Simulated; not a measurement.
# Calculated records

How much does Ta in Ru(0001), 2x2 scatter?. The cell holds 64 atoms: 63 Ru and 1 Ta. Cell: a = 5.412 Å, b = 5.412 Å, c = 34.255 Å, α = 90.0°, β = 90.0°, γ = 120.0°. It derives from Ru. Regions: lead, 40 atoms (40 Ru); scattering region, 24 atoms (23 Ru and 1 Ta). The structure is stacked along c, and the current runs across the ab planes. The calculation used plane-wave DFT, PBE, PAW files; ballistic transport by layer matching (Landauer), zero bias; PAW set soft_1 (and 1 further level or step), with cutoff 420 eV, 5×5×1 k-mesh, Fermi-Dirac occupations, smearing width 0.1 eV, face Ru(0001), defect Ta, site substitutional, lateral cell 2x2, PAW set soft 1 in one of its runs. The share of channels that pass, rigid is 0.727 and the area resistance, rigid is 0.208 fΩ m². The resistivity per at.% from the area resistance, times 3/4, rigid is 2.92 µΩ cm. It took 1 run, 3 min in all on 4 threads of Intel Xeon Platinum 8488C (Sapphire Rapids), shared host (the runs of this entry). The plane of defects adds 0.21 fΩ m². Scaled to one atomic per cent that is 3.9 µΩ cm as it stands and 2.9 with the factor 3/4 for isotropic scattering on a spherical Fermi surface; with the reflection in place of the resistance taken as linear in the density it would be 2.1. These are rough estimates of the dilute value, not bounds. One Ta in each 2x2 cell reflects 27 % of the lead's channels. This run has no spin polarisation although its electron count is odd. Spin-orbit coupling is left out, which matters for Ta.

[Hosts, paths, dates, database ids (printed as entryN), source tags and the programs' standing remarks are cut or masked in the printed files.]
